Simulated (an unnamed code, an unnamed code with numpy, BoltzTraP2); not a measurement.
# Band extrema and thermoelectric coefficients of LiCuBr2 (invented, CuAu-ordered zincblende type), part 2 of 3

Aim: where do the bands of LiCuBr2 (invented, CuAu-ordered zincblende type) have their extrema, how heavy are electrons and holes, and what Seebeck coefficient follows?

unnamed code; DFT PBEsol, scalar-relativistic, plane waves, PAW.

So far, gap on the ground-state mesh (eV): step 2 (a first look on a coarse mesh) 1.37; step 3 (relaxing the structure) 1.65; step 5 (tighter thresholds) 1.66. The relaxed cell has a = 4.035, c = 5.645 Å (conventional setting).

## 6. Bands over the whole zone

A mesh of 14×14×10 points at fixed density shows where the extrema lie and feeds the interpolation.

File input.yaml:

```yaml
crystal:
  lattice:
    - [4.0345694309, 0.0, 0.0]
    - [0.0, 4.0345694309, 0.0]
    - [0.0, 0.0, 5.6450320083]
  atoms:
    - { symbol: Li, position: [0.0, 0.0, 0.0] }
    - { symbol: Cu, position: [0.5, 0.5, 0.5] }
    - { symbol: Br, position: [0.0, 0.5, 0.2611053119] }
    - { symbol: Br, position: [0.5, 0.0, 0.7388946881] }
kpoints:
  mp_grid: { grid: [8, 8, 6] }
  band_path:
    path:
      - [[0.0, 0.0, 0.0], [0.0, 0.5, 0.0], [0.5, 0.5, 0.0], [0.0, 0.0, 0.0], [0.0, 0.0, 0.5], [0.0, 0.5, 0.5], [0.5, 0.5, 0.5], [0.0, 0.0, 0.5]]
      - [[0.0, 0.5, 0.0], [0.0, 0.5, 0.5]]
      - [[0.5, 0.5, 0.0], [0.5, 0.5, 0.5]]
    npoints: 8
hamiltonian:
  xc: pbesol
scf:
  occupations: { method: gaussian, width: 0.01 }
  n_extra_bands: 10
output:
  eigenvalues: true
  boltztrap: { nscf_kmesh: [14, 14, 10] }
checkpoint:
  read: start.run
  write: ck
  compress: false
  write_wavefunctions: false
  write_every: 100000
```

Started as:

```console
$ dft run input.yaml --threads 2 --pin off --max-ram 5120MiB --backend cpu --events-out ev --progress --plain --runs-dir out
```

Numbers of over 12 decimals in the logs are rounded to 6 here.

The log of the run:

```text
Warning: checkpoint.read: basis.xc_grid differs: saved 2, current 1 (points along each axis for each point of the dense box; where the key is left out runs that use forces, runs that use the stress, dielectric runs by a finite field, finite-displacement phonons, runs of phonons.displacement_patterns under a GGA or a meta-GGA, phonons by method: dfpt, dielectric runs by the response, runs on support functions, runs on [...]
[...]
Crystal: 4 atoms, lattice volume = 91.888 Å³
Basis set: ecut = 420 eV, 1811 PW (Γ)
Bands: 28, of which v1, the nominal top of the filled ones, is band 18 counted from 1 (17 counted from 0)
Symmetry: 8 space group operations
[...]
k-points: 60 of 384 (time reversal used)
[...]
SCF iter   3: F=-12268.195817 eV  HF=-12268.195817 eV  |F-HF|=2.40e-9  |Δ(HF+E_count)|=   2.21e-9  Δρ=8.84e-7  dr2=7.99e-10  ethr=2.49e-11  ⟨swp⟩=1.0  Hψ=4338  notcnv=0
SCF 1 converged in 3 iterations: F = -12268.195817 eV  dr2 = 7.99e-10
[...]
NSCF: frozen V_eff on 75 k-points
[...]
SCF converged after 3 iterations
Free energy (F): -12268.195817 eV
[...]
Internal energy: -12268.195817 eV  (E = F + TS)
E sigma→0 (E₀):  -12268.195817 eV
Fermi energy:    5.519207 eV
[...]
--- Band table (eV; the first three rows and the last of 60) ---
  k-point 0: bands = [... 14 lower, 3.6096, 4.5728, 4.6912, 4.6912, 6.3471, 7.9494, 9.8073, 11.1932, ... 6 higher]
  k-point 1: bands = [... 14 lower, 3.6023, 4.4745, 4.6499, 4.6499, 6.7508, 8.0731, 9.8019, 11.1313, ... 6 higher]
  k-point 2: bands = [... 14 lower, 3.5874, 4.3683, 4.5687, 4.5687, 7.5827, 8.3575, 9.6751, 11.0969, ... 6 higher]
  k-point 59: bands = [... 14 lower, 3.5289, 3.5757, 3.7473, 3.9388, 9.8355, 9.8355, 10.5431, 11.9175, ... 6 higher]
```

Elapsed: 53 s, on 2 threads of Arm Neoverse N1, shared host; peak memory 0.5 GiB; 1.8 min of CPU time.

Numbers from this step:

```yaml
free_energy: -12268.1958 eV
energy_per_atom: -3067.0490 eV
```

Electronic bands along the path, in eV, zero at the Fermi level of the run; v1 is the highest filled band, c1 the lowest empty one:

| point | v4 | v3 | v2 | v1 | c1 | c2 | c3 | c4 |
| --- | --- | --- | --- | --- | --- | --- | --- | --- |
| Γ | -1.91 | -0.95 | -0.83 | -0.83 | 0.83 | 2.43 | 4.29 | 5.67 |
| halfway | -1.87 | -1.36 | -1.21 | -0.94 | 2.10 | 3.42 | 4.96 | 5.95 |
| X | -1.68 | -1.66 | -1.45 | -1.13 | 3.37 | 4.73 | 5.08 | 5.10 |
| halfway | -1.85 | -1.66 | -1.63 | -1.44 | 3.36 | 3.44 | 3.99 | 5.77 |
| M | -1.95 | -1.95 | -1.66 | -1.62 | 2.50 | 2.50 | 3.37 | 5.38 |
| halfway | -1.79 | -1.52 | -1.35 | -1.34 | 2.82 | 4.20 | 4.29 | 6.25 |
| Γ | -1.91 | -0.95 | -0.83 | -0.83 | 0.83 | 2.43 | 4.29 | 5.67 |
| halfway | -1.92 | -1.11 | -0.91 | -0.91 | 1.63 | 2.69 | 4.25 | 5.57 |
| Z | -1.94 | -1.18 | -0.99 | -0.99 | 2.61 | 2.98 | 3.96 | 5.68 |
| halfway | -1.86 | -1.34 | -1.10 | -1.02 | 2.58 | 3.77 | 5.18 | 5.86 |
| R | -1.71 | -1.59 | -1.09 | -1.07 | 2.09 | 4.00 | 5.87 | 5.97 |
| halfway | -1.90 | -1.67 | -1.55 | -1.37 | 3.62 | 4.71 | 4.77 | 5.14 |
| A | -1.99 | -1.94 | -1.77 | -1.58 | 4.32 | 4.32 | 5.02 | 6.40 |
| halfway | -1.82 | -1.63 | -1.29 | -1.19 | 3.63 | 4.52 | 5.01 | 5.34 |
| Z | -1.94 | -1.18 | -0.99 | -0.99 | 2.61 | 2.98 | 3.96 | 5.68 |
| jump to X | -1.68 | -1.66 | -1.45 | -1.13 | 3.37 | 4.73 | 5.08 | 5.10 |
| halfway | -1.69 | -1.63 | -1.29 | -1.10 | 2.66 | 4.33 | 5.38 | 5.42 |
| R | -1.71 | -1.59 | -1.09 | -1.07 | 2.09 | 4.00 | 5.87 | 5.97 |
| jump to M | -1.95 | -1.95 | -1.66 | -1.62 | 2.50 | 2.50 | 3.37 | 5.38 |
| halfway | -1.97 | -1.95 | -1.70 | -1.62 | 3.18 | 3.18 | 4.01 | 5.86 |
| A | -1.99 | -1.94 | -1.77 | -1.58 | 4.32 | 4.32 | 5.02 | 6.40 |

The path shows a direct gap of 1.66 eV (valence top at Γ, conduction bottom at Γ).

## 7. Curvature at the band edges

The curvature is taken from levels at small steps around each extremum, in 13 directions and at two step lengths.

input.yaml, the sections that differ from step 6:

```yaml
kpoints:
  mp_grid: { grid: [8, 8, 6] }
output:
  eigenvalues: true
  eigenstates:
    kpoints:
      - [0.0, 0.0, 0.0]
      - [0.005136973, 0.0, 0.0]
      - [0.0, 0.005136973, 0.0]
      - [0.0, 0.0, 0.007187478]
      - [0.003632389, 0.003632389, 0.0]
      - [0.003632389, -0.003632389, 0.0]
      - [0.003632389, 0.0, 0.005082314]
      - [0.003632389, 0.0, -0.005082314]
      [... 98 more points cut here ...]
# crystal, hamiltonian, scf, checkpoint: as in step 6
```

The log of the run:

```text
[...]
Crystal: 4 atoms, lattice volume = 91.888 Å³
Basis set: ecut = 420 eV, 1811 PW (Γ)
Bands: 28, of which v1, the nominal top of the filled ones, is band 18 counted from 1 (17 counted from 0)
Symmetry: 8 space group operations
[...]
k-points: 60 of 384 (time reversal used)
[...]
SCF iter   3: F=-12268.195817 eV  HF=-12268.195817 eV  |F-HF|=2.40e-9  |Δ(HF+E_count)|=   2.21e-9  Δρ=8.84e-7  dr2=7.99e-10  ethr=2.49e-11  ⟨swp⟩=1.0  Hψ=4338  notcnv=0
SCF 1 converged in 3 iterations: F = -12268.195817 eV  dr2 = 7.99e-10
[...]
SCF converged after 3 iterations
Free energy (F): -12268.195817 eV
[...]
Internal energy: -12268.195817 eV  (E = F + TS)
E sigma→0 (E₀):  -12268.195817 eV
Fermi energy:    5.519207 eV
[...]
--- Band table (eV; the first three rows and the last of 60) ---
  k-point 0: bands = [... 14 lower, 3.6096, 4.5728, 4.6912, 4.6912, 6.3471, 7.9494, 9.8073, 11.1932, ... 6 higher]
  k-point 1: bands = [... 14 lower, 3.6023, 4.4745, 4.6499, 4.6499, 6.7508, 8.0731, 9.8019, 11.1313, ... 6 higher]
  k-point 2: bands = [... 14 lower, 3.5874, 4.3683, 4.5687, 4.5687, 7.5827, 8.3575, 9.6751, 11.0969, ... 6 higher]
  k-point 59: bands = [... 14 lower, 3.5289, 3.5757, 3.7473, 3.9388, 9.8355, 9.8355, 10.5431, 11.9175, ... 6 higher]
```

It took 29 s on 2 threads; peak memory 0.4 GiB; 58 s of CPU time.

Numbers from this step:

* gap: 1.656 eV
* least direct gap at the extrema: 1.656 eV

Principal masses from central differences at 0.008 and 0.03 1/Å; none where several bands meet, where no mass tensor could be fitted or where the gap at the point is too small for a parabola. Band extrema:

| band | point | k1 | k2 | k3 | valleys in the zone | degeneracy | E - E_VBM (eV) | direct gap there (eV) | m1 (m_e) | m2 (m_e) | m3 (m_e) | DOS mass of one valley (m_e) | conductivity mass (m_e) | non-parabolicity (1/eV) |
| --- | --- | --- | --- | --- | --- | --- | --- | --- | --- | --- | --- | --- | --- | --- |
| conduction | Γ | 0 | 0 | 0 | 1 | 1 | 1.656 | 1.656 | 0.27 | 0.27 | 0.285 | 0.275 | 0.275 | - |
| valence | Γ | 0 | 0 | 0 | 1 | 2 | 0 | 1.656 | - | - | - | - | - | - |

Cartesian directions of the cell. Directional masses, by row:

| band | point | branch from the edge | offset from the edge (eV) | m along 100 (m_e) | m along 010 (m_e) | m along 001 (m_e) | m along 110 (m_e) | m along 101 (m_e) | m along 011 (m_e) | m along 111 (m_e) |
| --- | --- | --- | --- | --- | --- | --- | --- | --- | --- | --- |
| conduction | Γ | 1 | 0 | 0.271 | 0.271 | 0.286 | 0.271 | 0.277 | 0.277 | 0.274 |
| valence | Γ | 1 | 0 | 4.99 | 4.99 | 2.88 | 1.23 | 3.65 | 3.65 | 1.54 |
| valence | Γ | 2 | 0 | 0.492 | 0.492 | 2.88 | 0.71 | 0.857 | 0.857 | 0.954 |
| valence | Γ | 3 | 0.1184 | 1.42 | 1.42 | 0.966 | 1.44 | 1.14 | 1.14 | 1.22 |

Band alignment, in eV, zero at the valence-band maximum:

|  | energy (eV) |
| --- | --- |
| conduction Γ | 1.66 |
| valence Γ | 0.00 |
| valence Γ | 0.00 |
| valence Γ | -0.12 |

The refined gap is 1.656 eV, within a few meV of the value on the ground-state mesh.

## 8. Boltzmann transport at constant relaxation time

The bands are interpolated by star functions and summed on a fine mesh. With rigid bands and one relaxation time τ, the Seebeck coefficient is free of τ and the conductivities scale with it.

This step: DFT PBEsol, scalar-relativistic, plane waves, PAW (unnamed code with numpy post-processing).

Numbers from this step:

| Item | Value |
| --- | --- |
| hole density-of-states mass at 300 K | 3.95 m_e, all valleys |
| electron density-of-states mass at 300 K | 0.28 m_e, all valleys; rough where light |
| gap used | 1.656 eV |

Rigid bands, constant relaxation time; rows that the mesh does not resolve are left out; y agrees with x. Transport, by row, the first 40 of 46 rows:

| T (K) | doping (cm^-3, + holes) | mu - E_VBM (eV) | S x (uV/K) | S z (uV/K) | sigma/tau x (1/(Ω m s)) | sigma/tau z (1/(Ω m s)) | kappa_e/tau x (W/(m K s)) | kappa_e/tau z (W/(m K s)) | S² sigma/tau x (W/(m K² s)) | S² sigma/tau z (W/(m K² s)) | R_H, B along z (cm³/C) | Lorenz number (1e-8 V²/K²) | conductivity mass (m_e) | minority/majority carriers | mean S with tau ~ 1/DOS (uV/K) |
| --- | --- | --- | --- | --- | --- | --- | --- | --- | --- | --- | --- | --- | --- | --- | --- |
| 300 | -1.00e21 | 2.583 | -11.3 | -10.6 | 5.45e19 | 5.24e19 | 3.97e14 | 3.82e14 | 6.91e9 | 5.86e9 | -0.00595 | 2.43 | 0.524 | 8.00e-45 | -0.6 |
| 300 | -3.00e20 | 2.144 | -21.9 | -22.1 | 2.16e19 | 2.10e19 | 1.57e14 | 1.51e14 | 1.03e10 | 1.03e10 | -0.0206 | 2.42 | 0.395 | 6.40e-37 | -7.7 |
| 300 | -1.00e20 | 1.91 | -41.3 | -42 | 8.47e18 | 8.09e18 | 5.98e13 | 5.72e13 | 1.44e10 | 1.43e10 | -0.0621 | 2.35 | 0.338 | 1.60e-32 | -21.6 |
| 300 | -3.00e19 | 1.772 | -84.9 | -85.3 | 2.79e18 | 2.64e18 | 1.84e13 | 1.75e13 | 2.01e10 | 1.92e10 | -0.208 | 2.2 | 0.309 | 1.10e-29 | -53.3 |
| 300 | -3.00e18 | 1.657 | -239.5 | -240 | 2.96e17 | 2.79e17 | 1.69e12 | 1.60e12 | 1.70e10 | 1.61e10 | -2.08 | 1.9 | 0.291 | 9.40e-27 | -194.7 |
| 300 | -1.00e18 | 1.624 | -330 | -330.3 | 9.91e16 | 9.35e16 | 5.53e11 | 5.26e11 | 1.08e10 | 1.02e10 | -6.24 | 1.87 | 0.29 | 1.00e-25 | -282.2 |
| 300 | -1.00e17 | 1.563 | -526.5 | -526.6 | 9.92e15 | 9.37e15 | 5.48e10 | 5.22e10 | 2.75e9 | 2.60e9 | -62.5 | 1.85 | 0.289 | 1.10e-23 | -477.1 |
| 300 | 1.00e17 | 0.1961 | 874.4 | 858.2 | 1.59e15 | 5.88e14 | 9.65e9 | 2.76e9 | 1.22e9 | 4.33e8 | 47.7 | 1.95 | 2.24 | 1.10e-23 | 794.8 |
| 300 | 1.00e18 | 0.1366 | 676.1 | 659.9 | 1.59e16 | 5.88e15 | 9.65e10 | 2.76e10 | 7.28e9 | 2.56e9 | 4.77 | 1.95 | 2.24 | 1.10e-25 | 596.4 |
| 300 | 3.00e18 | 0.1081 | 581.6 | 565.3 | 4.78e16 | 1.76e16 | 2.90e11 | 8.28e10 | 1.62e10 | 5.63e9 | 1.59 | 1.95 | 2.24 | 1.20e-26 | 501.9 |
| 300 | 1.00e19 | 0.0767 | 478.3 | 462 | 1.59e17 | 5.86e16 | 9.65e11 | 2.75e11 | 3.64e10 | 1.25e10 | 0.476 | 1.95 | 2.25 | 1.10e-27 | 398.6 |
| 300 | 3.00e19 | 0.0475 | 385 | 368.6 | 4.74e17 | 1.74e17 | 2.89e12 | 8.21e11 | 7.03e10 | 2.37e10 | 0.158 | 1.96 | 2.26 | 1.20e-28 | 305.3 |
| 300 | 1.00e20 | 0.0138 | 285.9 | 268.9 | 1.55e18 | 5.66e17 | 9.63e12 | 2.68e12 | 1.27e11 | 4.09e10 | 0.0468 | 1.99 | 2.3 | 9.60e-30 | 206.4 |
| 300 | 3.00e20 | -0.0213 | 203.5 | 183.8 | 4.45e18 | 1.59e18 | 2.85e13 | 7.56e12 | 1.84e11 | 5.36e10 | 0.0153 | 2.05 | 2.42 | 8.30e-31 | 124.5 |
| 300 | 1.00e21 | -0.0712 | 132.1 | 100.8 | 1.32e19 | 4.35e18 | 8.92e13 | 2.11e13 | 2.31e11 | 4.41e10 | 0.00446 | 2.16 | 2.75 | 3.60e-32 | 56.3 |
| 600 | -1.00e21 | 2.578 | -22.8 | -21.9 | 5.42e19 | 5.21e19 | 7.87e14 | 7.53e14 | 2.82e10 | 2.51e10 | -0.00596 | 2.42 | 0.527 | 1.70e-22 | -1.5 |
| 600 | -3.00e20 | 2.138 | -43.3 | -43.6 | 2.14e19 | 2.07e19 | 3.02e14 | 2.92e14 | 4.02e10 | 3.94e10 | -0.0206 | 2.35 | 0.399 | 2.90e-18 | -16.6 |
| 600 | -1.00e20 | 1.901 | -80.5 | -81.3 | 8.29e18 | 7.94e18 | 1.09e14 | 1.05e14 | 5.38e10 | 5.25e10 | -0.0624 | 2.2 | 0.345 | 8.40e-16 | -45.7 |
| 600 | -3.00e19 | 1.752 | -148.9 | -149.7 | 2.69e18 | 2.56e18 | 3.25e13 | 3.10e13 | 5.98e10 | 5.74e10 | -0.208 | 2.01 | 0.319 | 4.90e-14 | -104.9 |
| 600 | -1.00e19 | 1.667 | -229.9 | -230.7 | 9.25e17 | 8.78e17 | 1.06e13 | 1.01e13 | 4.89e10 | 4.67e10 | -0.626 | 1.91 | 0.31 | 7.80e-13 | -181.5 |
| 600 | -3.00e18 | 1.593 | -328.3 | -329 | 2.81e17 | 2.66e17 | 3.12e12 | 2.98e12 | 3.03e10 | 2.88e10 | -2.09 | 1.86 | 0.306 | 1.10e-11 | -277.7 |
| 600 | -1.00e18 | 1.534 | -421.4 | -422.1 | 9.39e16 | 8.90e16 | 1.04e12 | 9.88e11 | 1.67e10 | 1.59e10 | -6.26 | 1.84 | 0.305 | 1.00e-10 | -370.1 |
| 600 | -1.00e17 | 1.413 | -619.1 | -619.8 | 9.40e15 | 8.91e15 | 1.03e11 | 9.86e10 | 3.60e9 | 3.42e9 | -62.6 | 1.84 | 0.305 | 1.00e-8 | -567.4 |
| 600 | 1.00e17 | 0.463 | 997.9 | 955.2 | 1.24e15 | 3.57e14 | 1.40e10 | 2.96e9 | 1.23e9 | 3.26e8 | 42.9 | 1.82 | 2.98 | 1.00e-8 | 905.1 |
| 600 | 1.00e18 | 0.3439 | 799.5 | 756.8 | 1.24e16 | 3.57e15 | 1.40e11 | 2.96e10 | 7.91e9 | 2.04e9 | 4.29 | 1.82 | 2.98 | 1.00e-10 | 706.7 |
| 600 | 3.00e18 | 0.287 | 704.9 | 662.2 | 3.71e16 | 1.07e16 | 4.19e11 | 8.86e10 | 1.84e10 | 4.69e9 | 1.43 | 1.82 | 2.99 | 1.20e-11 | 612.1 |
| 600 | 1.00e19 | 0.2247 | 601.3 | 558.6 | 1.24e17 | 3.56e16 | 1.40e12 | 2.95e11 | 4.47e10 | 1.11e10 | 0.429 | 1.82 | 2.99 | 1.00e-12 | 508.5 |
| 600 | 3.00e19 | 0.1675 | 507 | 464.2 | 3.70e17 | 1.06e17 | 4.18e12 | 8.84e11 | 9.52e10 | 2.29e10 | 0.143 | 1.82 | 2.99 | 1.20e-13 | 414.4 |
| 600 | 1.00e20 | 0.1041 | 404.7 | 361.5 | 1.23e18 | 3.49e17 | 1.38e13 | 2.93e12 | 2.01e11 | 4.57e10 | 0.0425 | 1.82 | 3.02 | 1.00e-14 | 312.4 |
| 600 | 3.00e20 | 0.0441 | 313.8 | 269.8 | 3.62e18 | 1.01e18 | 4.08e13 | 8.66e12 | 3.56e11 | 7.33e10 | 0.0139 | 1.83 | 3.08 | 1.10e-15 | 222.7 |
| 600 | 1.00e21 | -0.0286 | 221.3 | 175.3 | 1.15e19 | 2.95e18 | 1.29e14 | 2.77e13 | 5.61e11 | 9.06e10 | 0.00396 | 1.84 | 3.27 | 7.80e-17 | 135 |
| 900 | -3.00e20 | 2.127 | -64.5 | -64.7 | 2.11e19 | 2.04e19 | 4.30e14 | 4.14e14 | 8.76e10 | 8.54e10 | -0.0207 | 2.26 | 0.406 | 7.10e-12 | -27 |
| 900 | -1.00e20 | 1.883 | -115 | -115.9 | 8.06e18 | 7.73e18 | 1.51e14 | 1.45e14 | 1.07e11 | 1.04e11 | -0.0626 | 2.08 | 0.355 | 5.00e-10 | -70.3 |
| 900 | -3.00e19 | 1.718 | -195.4 | -196.4 | 2.59e18 | 2.47e18 | 4.49e13 | 4.30e13 | 9.88e10 | 9.52e10 | -0.209 | 1.93 | 0.332 | 1.40e-8 | -144.8 |
| 900 | -1.00e19 | 1.61 | -282 | -283 | 8.83e17 | 8.40e17 | 1.48e13 | 1.42e13 | 7.02e10 | 6.73e10 | -0.627 | 1.87 | 0.324 | 1.70e-7 | -228.8 |
| 900 | -3.00e18 | 1.508 | -382.7 | -383.7 | 2.67e17 | 2.54e17 | 4.41e12 | 4.22e12 | 3.91e10 | 3.74e10 | -2.09 | 1.84 | 0.322 | 2.10e-6 | -328.4 |
| 900 | -1.00e18 | 1.421 | -476.5 | -477.5 | 8.92e16 | 8.49e16 | 1.47e12 | 1.41e12 | 2.03e10 | 1.94e10 | -6.28 | 1.83 | 0.321 | 1.90e-5 | -421.9 |
| 900 | -1.00e17 | 1.241 | -673.8 | -675.2 | 8.95e15 | 8.52e15 | 1.56e11 | 1.43e11 | 4.07e9 | 3.88e9 | -62.6 | 1.92 | 0.321 | 0.0019 | -619.6 |
| 900 | 1.00e17 | 0.7568 | 1020 | 877.5 | 1.07e15 | 2.64e14 | 9.39e10 | 7.28e10 | 1.11e9 | 2.04e8 | 26.2 | 12.1 | 3.53 | 0.0019 | -395.3 |
| 900 | 1.00e18 | 0.5784 | 858.7 | 817.3 | 1.05e16 | 2.48e15 | 1.51e11 | 3.76e10 | 7.74e9 | 1.65e9 | 3.58 | 1.6 | 3.6 | 2.00e-5 | 740.5 |

Mean of the diagonal. The Seebeck coefficient by p-type doping:

| p-type doping (cm^-3) | 300 K (μV/K) | 600 K (μV/K) | 900 K (μV/K) |
| --- | --- | --- | --- |
| 1.0e17 | 869 | 984 | 973 |
| 1.0e18 | 671 | 785 | 845 |
| 3.0e18 | 576 | 691 | 751 |
| 1.0e19 | 473 | 587 | 647 |
| 3.0e19 | 380 | 493 | 553 |
| 1.0e20 | 280 | 390 | 450 |
| 3.0e20 | 197 | 299 | 356 |
| 1.0e21 | 122 | 206 | 257 |

The density of states has structure finer than the step of the table below, so its rows give means over 0.1 eV, whole bins alone (the curve runs from -1.5 to 3.14 eV). Peaks (eV: height): -1.18: 35.7, -0.98: 16.1, -0.76: 11.9.

The density of states by energy, zero at the valence-band maximum; means over each step:

| energy (eV) | density of states (states/eV/cell) |
| --- | --- |
| -1.4 | 0 |
| -1.3 | 0.253 |
| -1.2 | 16.4 |
| -1.1 | 9.68 |
| -1.0 | 11.7 |
| -0.9 | 7.30 |
| -0.8 | 8.75 |
| -0.7 | 8.28 |
| -0.6 | 7.03 |
| -0.5 | 6.85 |
| -0.4 | 7.33 |
| -0.3 | 7.61 |
| -0.2 | 5.89 |
| -0.1 | 2.65 |
| 0.0 | 0.354 |
| 0.1 | 0 |
| 0.2 | 0 |
| 0.3 | 0 |
| 0.4 | 0 |
| 0.5 | 0 |
| 0.6 | 0 |
| 0.7 | 0 |
| 0.8 | 0 |
| 0.9 | 0 |
| 1.0 | 0 |
| 1.1 | 0 |
| 1.2 | 0 |
| 1.3 | 0 |
| 1.4 | 0 |
| 1.5 | 0 |
| 1.6 | 2.5e-4 |
| 1.7 | 0.0183 |
| 1.8 | 0.0398 |
| 1.9 | 0.0572 |
| 2.0 | 0.0723 |
| 2.1 | 0.0910 |
| 2.2 | 0.113 |
| 2.3 | 0.129 |
| 2.4 | 0.154 |
| 2.5 | 0.179 |
| 2.6 | 0.203 |
| 2.7 | 0.237 |
| 2.8 | 0.273 |
| 2.9 | 0.334 |
| 3.0 | 0.489 |

Settings: bands on 14×14×10 points, 1381 star functions (5 a point), sums on 81×81×60; no shift of the gap.

The thermal density-of-states mass of electrons, 0.28 mₑ, agrees with 0.28 mₑ from the curvature and the valley count.

(Part 2 of 3 ends here.)

[Launcher and loader lines and one remark on files are left out of these logs.]

[Logs are printed without paths, hosts, clocks, repeated set-up lines and the standing remarks that a program may print on its own settings, such as how far it seeks lower states.]

[Hosts, paths, dates, database ids (printed as entryN), source tags and the programs' standing remarks are cut or masked in the printed files.]
